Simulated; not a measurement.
## AlAs (model cell, started as CsCl type): a soft mode frozen in

Aim: this structure of AlAs (model cell, started as CsCl type) is to be tested for unstable modes, and one is followed downhill.

Method: DFT PBE, scalar-relativistic, plane waves, PAW; PAW set soft_1.

This is a report of a sequence of runs, with most program output left out.

The structure was built from a prototype and need not be the compound's stable phase.

**1. Starting point**

It takes space group Pm-3m (No. 221, cubic). Conventional cell: a = 3.289 Å, b = 3.289 Å, c = 3.289 Å, α = 90.00°, β = 90.00°, γ = 90.00°. Al has 8 As at 2.85 Å nearest. As has 8 Al at 2.85 Å nearest. Farther neighbours are not listed.

**2. Phonons on a q mesh**

The cell comes from relaxations at this level that are not shown. Stability and thermal properties need the whole zone. Linear response on a 4×4×4 q mesh gives force constants as far as a supercell of that size would.

File input.yaml:

```yaml
crystal:
  lattice:
    - [3.2886624373, 0.0, 0.0]
    - [0.0, 3.2886624373, 0.0]
    - [0.0, 0.0, 3.2886624373]
  atoms:
    - { symbol: Al, position: [0.0, 0.0, 0.0] }
    - { symbol: As, position: [0.5, 0.5, 0.5] }
kpoints:
  mp_grid: { grid: [12, 12, 12] }
hamiltonian:
  xc: pbe
  pseudopotentials: { kind: paw, paw: { folder: soft_1 } }
scf:
  occupations: { method: methfessel_paxton, width: 0.2 }
output:
  eigenvalues: true
phonons:
  method: dfpt
  qmesh: [4, 4, 4]
  temperatures: { t_max: 1000, t_step: 50 }
  qpath:
    path:
      - [[0.0, 0.0, 0.0], [0.0, 0.5, 0.0], [0.5, 0.5, 0.0], [0.0, 0.0, 0.0], [0.5, 0.5, 0.5], [0.0, 0.5, 0.0]]
      - [[0.5, 0.5, 0.5], [0.5, 0.5, 0.0]]
    npoints: 10
```

On the command line:

```bash
dft run input.yaml --threads 4 --pin off --max-ram 10240MiB --backend cpu --events-out ev --progress --plain --runs-dir out
```

It took 2 min on 4 threads of Intel Xeon Platinum 8488C (Sapphire Rapids), shared host; peak memory 1.5 GiB; 7.6 min of CPU time.

This step gave:

- volume per atom: 17.78 Å³
- gap on the k-mesh: 0 eV
- sum-rule residual before enforcement: 7.46e-5 eV/Å²
- lowest frequency on the path: -159.4 cm⁻¹
- point group: m-3m
- highest frequency on the path or at a solved wavevector: 186.8 cm⁻¹
- highest optical mode at the zone centre (no LO-TO term): 121.1 cm⁻¹
- lowest optical zone-centre mode: 121.1 cm⁻¹
- lowest mode on the q mesh (acoustic modes at Γ apart): -159.4 cm⁻¹

Frequencies (cm⁻¹) solved at each irreducible wavevector; negative means imaginary. Frequencies by wavevector, by row:

```tsv
q in reciprocal lattice units	star	mode 1	mode 2	mode 3	mode 4	mode 5	mode 6
0 0 0	1	0	0	0	121.1	121.1	121.1
0 0 0.25	6	-24.7	-24.7	79.1	110.3	110.3	132
0 0 -0.5	3	-66.4	-66.4	102	118.1	118.1	159.4
0 0.25 0.25	12	-25.7	19.8	42	103.3	142.4	152.6
0 0.25 -0.5	12	-118.3	-52.9	77	86.3	142.7	163.8
0 -0.5 -0.5	3	-159.4	38.6	64.6	64.6	158.7	158.7
0.25 0.25 0.25	8	-119	31.9	31.9	129.6	129.6	145
0.25 0.25 -0.5	12	-75.5	42.4	66.7	133.1	148.8	172.4
0.25 -0.5 -0.5	6	-84.4	80.6	80.6	127.1	156.6	156.6
-0.5 -0.5 -0.5	1	121.8	121.8	121.8	186.8	186.8	186.8
```

Interpolated from a 4×4×4 q mesh. The phonon branches at the labelled points (cm⁻¹):

```tsv
point	branch 1	branch 2	branch 3	branch 4	branch 5	branch 6
Γ	0	0	0	121	121	121
halfway	-25	-25	79	110	110	132
X	-66	-66	102	118	118	159
halfway	-118	-53	77	86	143	164
M	-159	39	65	65	159	159
halfway	-26	20	42	103	142	153
Γ	0	0	0	121	121	121
halfway	-119	32	32	130	130	145
R	122	122	122	187	187	187
halfway	-76	42	67	133	149	172
X	-66	-66	102	118	118	159
jump to R	122	122	122	187	187	187
halfway	-84	81	81	127	157	157
M	-159	39	65	65	159	159
```

Symmetry leaves 10 wavevectors to solve. The lowest mode among them, the acoustic zeros apart, lies at q = (0, -0.5, -0.5) and is imaginary, 159.4i cm⁻¹, so the energy falls along it.

**3. The mode frozen in, largest atomic shift 0 Å**

The mode followed lies at q = (0.25, 0.25, 0.25) with frequency 119.0i cm⁻¹, one of the unstable modes though not the softest. At small amplitude the distorted cell has space group no. 166 by a symmetry search on the positions. The undistorted cell that holds it gives the zero of energy on the same k mesh.

System of this step: AlAs (model cell, started as CsCl type). The structure is cubic, space group Pm-3m (No. 221). The conventional cell has a = 3.289 Å, b = 3.289 Å, c = 3.289 Å, α = 90.00°, β = 90.00°, γ = 90.00°. Al has 8 As at 2.85 Å nearest. Nearest to As lie 8 Al at 2.85 Å. Farther neighbours are not listed.

File input.yaml:

```yaml
crystal:
  lattice:
    - [-3.2886624373, 0.0, 3.2886624373]
    - [-3.2886624373, 3.2886624373, 0.0]
    - [-6.5773248746, -3.2886624373, -3.2886624373]
  atoms:
    - { symbol: Al, position: [0.75, 0.75, 0.75] }
    - { symbol: Al, position: [0.5, 0.5, 0.5] }
    - { symbol: Al, position: [0.25, 0.25, 0.25] }
    - { symbol: Al, position: [0.0, 0.0, 0.0] }
    - { symbol: As, position: [0.875, 0.875, 0.375] }
    - { symbol: As, position: [0.625, 0.625, 0.125] }
    - { symbol: As, position: [0.375, 0.375, 0.875] }
    - { symbol: As, position: [0.125, 0.125, 0.625] }
kpoints:
  mp_grid: { grid: [10, 10, 10] }
hamiltonian:
  xc: pbe
  pseudopotentials: { kind: paw, paw: { folder: soft_1 } }
scf:
  occupations: { method: methfessel_paxton, width: 0.2 }
output:
  forces: true
  stress: true
  eigenvalues: true
```

The job ended after 7.8 s (4 threads; peak memory 0.85 GiB).

Numbers from this step:

* pressure: 0.004802 GPa
* energy from the undistorted cell: 0 meV/atom

The run ends at a pressure of 0.00 GPa.

**4. The mode frozen in, largest atomic shift 0.32 Å**

The atoms are moved along the unstable eigenvector, the largest shift by 0.32 Å, with the cell fixed.

input.yaml, the sections that differ from step 3:

```yaml
crystal:
  lattice:
    - [-3.2886624373, 0.0, 3.2886624373]
    - [-3.2886624373, 3.2886624373, 0.0]
    - [-6.5773248746, -3.2886624373, -3.2886624373]
  atoms:
    - { symbol: Al, position: [0.7531669972, 0.7531669972, 0.7404990085] }
    - { symbol: Al, position: [0.4968330028, 0.4968330028, 0.5095009915] }
    - { symbol: Al, position: [0.2468330028, 0.2468330028, 0.2595009915] }
    - { symbol: Al, position: [0.0031669972, 0.0031669972, -0.0095009915] }
    - { symbol: As, position: [0.8890446222, 0.8890446222, 0.3328661333] }
    - { symbol: As, position: [0.625, 0.625, 0.125] }
    - { symbol: As, position: [0.3609553778, 0.3609553778, 0.9171338667] }
    - { symbol: As, position: [0.125, 0.125, 0.625] }
# kpoints, hamiltonian, scf, output: as in step 3
```

It took 7.8 s on 4 threads; peak memory 0.86 GiB; 30 s of CPU time.

This step gave:

```yaml
pressure: 1.119 GPa
energy_from_the_undistorted_cell: -16.89 meV/atom
```

The energy, extrapolated to zero smearing, is -16.89 meV/atom against the undistorted cell.

The run ends at a pressure of 1.12 GPa, with forces up to 0.40 eV/Å.

**5. Energy along the mode, all amplitudes (two of the runs are shown above)**

An imaginary frequency means negative curvature, so the energy should fall and then rise again as anharmonic terms take over.

This step gave:

| Property | Result |
| --- | --- |
| depth at the lowest point sampled | 16.89 meV/atom |
| largest atomic shift at that point | 0.32 Å |

The energy from the parent by largest atomic shift:

```tsv
largest atomic shift (Å)	energy from the parent (meV/atom)
0.000	0
0.040	-0.628
0.080	-2.34
0.140	-6.17
0.220	-12.0
0.320	-16.9
0.450	-12.2
0.600	19.0
```

Displacement at unit largest shift by atom:

```tsv
atom	x (Å)	y (Å)	z (Å)	size
Al1	0.130	0.130	0.130	0.225
Al2	-0.130	-0.130	-0.130	0.225
Al3	-0.130	-0.130	-0.130	0.225
Al4	0.130	0.130	0.130	0.225
As5	0.577	0.577	0.577	0.999
As6	0.000	0.000	0.000	0.000
As7	-0.577	-0.577	-0.577	0.999
As8	0.000	0.000	0.000	0.000
```

The lowest of the steps tried is at 0.32 Å, 16.9 meV/atom below the parent; the bottom of the well need not coincide with a step.

**6. Relaxation from the frozen mode**

Starting from the lowest point found, all atoms and the cell are let go, so that strain and other modes of the same symmetry can join in.

input.yaml: that of step 4 with these lines changed.

```diff
@@ -25 +25,6 @@
   eigenvalues: true
+relax:
+  adjacent_minimum: "off"
+  f_tol: 0.002
+  max_steps: 120
+  cell: { stress_tol: 0.03 }
```

Run time: 46 s. Hardware: 4 threads; peak memory 0.91 GiB.

Step by step:

```tsv
step	energy less that of the first step (eV)	largest force component (eV/Å)	pressure (GPa)	volume (Å³)
1	0.0000	0.2301	1.12	142.27
2	-0.0644	0.0856	-0.53	145.93
3	-0.0866	0.0233	-0.07	145.97
4	-0.0882	0.0055	0.02	145.58
5	-0.0883	0.0015	0.00	145.67
6*	-0.0890	0.0015	0.01	145.67
```

Relaxation steps marked * repeat the geometry before them on a plane-wave basis chosen anew for their cell, so energy and pressure can jump there.

The run keeps the 12 symmetry operations that it works with, so distortions that break them were not tested.

```tsv
conventional cell, symmetrised	before	after	change
a (Å)	4.651	4.650	-0.0 %
b (Å)	4.651	4.650	-0.0 %
c (Å)	22.785	23.335	+2.4 %
volume (Å³/atom)	17.78	18.21	+2.4 %
```

The atoms that moved most (Å, as changes of fractional coordinates times the final cell):

```tsv
atom	dx	dy	dz	length
Al3	-0.083	-0.083	-0.083	0.145
Al4	0.083	0.083	0.083	0.145
As5	0.076	0.076	0.076	0.131
As7	-0.076	-0.076	-0.076	0.131
Al1	0.052	0.052	0.052	0.089
Al2	-0.052	-0.052	-0.052	0.089
```

The relaxed structure:

```cif
data_structure
_symmetry_space_group_name_H-M 'P 1'
_symmetry_Int_Tables_number 1
_cell_length_a 4.6502
_cell_length_b 4.6502
_cell_length_c 8.2287
_cell_angle_alpha 73.587
_cell_angle_beta 73.587
_cell_angle_gamma 60.000
_cell_volume 145.67
loop_
_atom_site_label
_atom_site_type_symbol
_atom_site_fract_x
_atom_site_fract_y
_atom_site_fract_z
_atom_site_occupancy
Al1 Al 0.75699 0.75699 0.72902 1
Al2 Al 0.49301 0.49301 0.52098 1
Al3 Al 0.24064 0.24064 0.27809 1
Al4 Al 0.00936 0.00936 0.97191 1
As5 As 0.89466 0.89466 0.31602 1
As6 As 0.62500 0.62500 0.12500 1
As7 As 0.35534 0.35534 0.93398 1
As8 As 0.12500 0.12500 0.62500 1
```

This step gave:

```yaml
pressure: 0.009401 GPa
volume_per_atom: 18.21 Å³
```

The distorted start has space group R-3m; the relaxation ends in R-3m.

**7. The new phase in its own primitive cell**

The relaxed structure is symmetrised, reduced to its primitive cell and relaxed tightly, as its phonons need.

File input.yaml:

```yaml
crystal:
  lattice:
    - [2.3250827058, 1.3423871261, 7.778448473]
    - [-2.3250827058, 1.3423871261, 7.778448473]
    - [0.0, -2.6847742521, 7.778448473]
  atoms:
    - { symbol: Al, position: [0.1319943083, 0.1319943083, 0.1319943083] }
    - { symbol: Al, position: [0.8680056917, 0.8680056917, 0.8680056917] }
    - { symbol: Al, position: [0.6156382312, 0.6156382312, 0.6156382312] }
    - { symbol: Al, position: [0.3843617688, 0.3843617688, 0.3843617688] }
    - { symbol: As, position: [0.2696586868, 0.2696586868, 0.2696586868] }
    - { symbol: As, position: [0.0, 0.0, 0.0] }
    - { symbol: As, position: [0.7303413132, 0.7303413132, 0.7303413132] }
    - { symbol: As, position: [0.5, 0.5, 0.5] }
kpoints:
  mp_grid: { grid: [9, 9, 9] }
hamiltonian:
  xc: pbe
  pseudopotentials: { kind: paw, paw: { folder: soft_1 } }
scf:
  occupations: { method: methfessel_paxton, width: 0.2 }
output:
  forces: true
  stress: true
  eigenvalues: true
relax:
  adjacent_minimum: "off"
  f_tol: 0.001
  max_steps: 60
  cell: { stress_tol: 0.01 }
```

It took 37 s on 4 threads; peak memory 0.83 GiB; 2.4 min of CPU time.

Step by step:

```tsv
step	energy less that of the first step (eV)	largest force component (eV/Å)	pressure (GPa)	volume (Å³)
1	0.0000	0.0752	-0.04	145.67
2	-0.0020	0.0088	0.01	145.73
3	-0.0023	0.0040	0.00	145.70
4	-0.0023	0.0026	0.01	145.65
5	-0.0023	0.0004	-0.01	145.68
6	-0.0023	0.0001	0.00	145.66
7*	-0.0024	0.0001	0.00	145.66
```

Relaxation steps marked * repeat the geometry before them on a plane-wave basis chosen anew for their cell, so energy and pressure can jump there.

The run keeps the 12 symmetry operations that it works with, so distortions that break them were not tested.

```tsv
conventional cell, symmetrised	before	after	change
a (Å)	4.650	4.662	+0.3 %
b (Å)	4.650	4.662	+0.3 %
c (Å)	23.335	23.216	-0.5 %
volume (Å³/atom)	18.21	18.21	-0.0 %
```

This step gave:

```yaml
pressure: -2.64e-4 GPa
```

The largest force component left is 0.081 meV/Å and the pressure is 0.000 GPa, within the tolerances set. The cell now holds 18.21 Å³/atom.

**8. Modes of the new phase, k-mesh 9×9×9**

A relaxed structure may still be a saddle point, so its zone-centre modes are computed. No field response is asked, since the mesh shows no gap.

File input.yaml:

```yaml
crystal:
  lattice:
    - [2.3309982597, 1.3458024727, 7.7387478185]
    - [-2.3309982597, 1.3458024727, 7.7387478185]
    - [0.0, -2.6916049454, 7.7387478185]
  atoms:
    - { symbol: Al, position: [0.1319216694, 0.1319216694, 0.1319216694] }
    - { symbol: Al, position: [0.8680783306, 0.8680783306, 0.8680783306] }
    - { symbol: Al, position: [0.6158307562, 0.6158307562, 0.6158307562] }
    - { symbol: Al, position: [0.3841692438, 0.3841692438, 0.3841692438] }
    - { symbol: As, position: [0.2700444042, 0.2700444042, 0.2700444042] }
    - { symbol: As, position: [0.0, 0.0, 0.0] }
    - { symbol: As, position: [0.7299555958, 0.7299555958, 0.7299555958] }
    - { symbol: As, position: [0.5, 0.5, 0.5] }
kpoints:
  mp_grid: { grid: [9, 9, 9] }
hamiltonian:
  xc: pbe
  pseudopotentials: { kind: paw, paw: { folder: soft_1 } }
scf:
  occupations: { method: methfessel_paxton, width: 0.2 }
output:
  eigenvalues: true
phonons:
  method: dfpt
```

Wall time 8 min (4 threads); peak memory 4.4 GiB; 31 min of CPU time.

This step gave:

```
sum-rule residual before enforcement                    : 4.10e-5 eV/Å²
point group                                             : -3m
highest optical mode at the zone centre (no LO-TO term) : 246.9 cm⁻¹
lowest optical zone-centre mode                         : -117.0 cm⁻¹
```

Patterns of degenerate modes are one choice out of their space. Modes at Γ, with each element's share of the kinetic energy (negative means imaginary):

```tsv
mode	frequency (cm⁻¹)	symmetry	Al %	As %
1	-117.0	A2u	4	96
2	0.0	acoustic	26	74
3	0.0	acoustic	26	74
4	0.0	acoustic	26	74
5	29.8	A2u	84	16
6	44.6	Eu	37	63
7	44.6	Eu	37	63
8	76.1	Eg	17	83
9	76.1	Eg	17	83
10	101.0	Eu	18	82
11	101.0	Eu	18	82
12	101.9	A1g	62	38
13	108.1	A1g	53	47
14	137.3	Eu	41	59
15	137.3	Eu	41	59
16	148.5	A2u	5	95
17	149.8	Eg	97	3
18	149.8	Eg	97	3
19	197.2	Eu	77	23
20	197.2	Eu	77	23
21	213.1	Eg	86	14
22	213.1	Eg	86	14
23	214.3	A2u	81	19
24	246.9	A1g	86	14
```

Displacements in mode 1 (-117.0 cm⁻¹), the largest set to 1:
```
Al1  0.00  0.00  0.10
Al2  0.00  0.00  0.10
Al3  0.00  0.00 -0.24
Al4  0.00  0.00 -0.24
As5  0.00  0.00 -0.25
As6  0.00  0.00  1.00
As7  0.00  0.00 -0.25
As8  0.00  0.00 -0.40
```

Displacements in mode 17 (149.8 cm⁻¹), the largest set to 1:
```
Al1  0.08  1.00  0.00
Al2 -0.08 -1.00  0.00
Al3 -0.02 -0.25  0.00
Al4  0.02  0.25  0.00
As5  0.01  0.11  0.00
As6  0.00  0.00  0.00
As7 -0.01 -0.11  0.00
As8  0.00  0.00  0.00
```

Before it was imposed, the acoustic sum rule was missed by 4.1e-5 eV/Å². Small misses are needed for a sound result but don't prove that mesh and cutoff are converged. The lowest optical mode is imaginary, 117.0i cm⁻¹, so the energy falls along it.

**9. The phases reached**

The phases reached along the modes that were followed are set side by side.

Energies are those of the first relaxation, on the mesh of the frozen mode; space group, volume and gap are those of the last relaxation. Phases, by row:

```tsv
mode frozen in	space group	energy from parent (meV/atom)	volume (Å³/atom)	gap on mesh (eV)	lowest zone-centre optical mode (cm⁻¹)	largest shift (Å)
parent	Pm-3m	0	17.78	0	–	–
q = (0, -0.5, -0.5), 159i cm⁻¹	P4/nmm	-408	27.23	0.709	111.1	1.8
q = (0.25, 0.25, 0.25), 119i cm⁻¹	R-3m	-28.11	18.21	0	-117	0.459
```

**10. Results**

| Quantity | Value |
| --- | --- |
| unstable mode of the parent | q = (0.25, 0.25, 0.25), 119i cm⁻¹ |
| depth at the lowest point sampled | 16.9 meV/atom |
| largest atomic shift at that point | 0.32 Å |
| space group reached (within 0.01 Å) | R-3m |
| energy gained over the parent (first relaxation, on the mesh of the frozen mode) | 28.1 meV/atom |
| volume per atom, phase reached | 18.2 Å³ |
| lowest optical zone-centre mode, phase reached | -117 cm⁻¹ |
| highest optical mode at the zone centre (no LO-TO term), phase reached | 247 cm⁻¹ |

In words: Along this mode the structure falls into R-3m, 28.1 meV/atom below the parent. At the parent's cell the well is 16.89 meV/atom deep on the steps tried, with its lowest point at a shift of 0.32 Å. Relaxing atoms and cell changes the gain by +11.22 meV/atom against the lowest step (energies at zero smearing). The new phase still has an imaginary mode at the zone centre of its cell, so it is a saddle point on the way to a lower structure. Of the 2 patterns followed to their end from this parent, this one ends 380 meV/atom above the lowest, P4/nmm. Each path keeps the symmetry of its pattern, so a lower phase may lie along a pattern not tried. With no gap, or one that is small against the smearing, the frequencies hang on the k mesh and the smearing, most of all near Kohn anomalies. The starting cell was built on a prototype and not taken from a measurement, so the phase need not exist.

[Logs are printed without paths, hosts, clocks, repeated set-up lines and the standing remarks that a program may print on its own settings, such as how far it seeks lower states.]

[Hosts, paths, dates, database ids (printed as entryN), source tags and the programs' standing remarks are cut or masked in the printed files.]
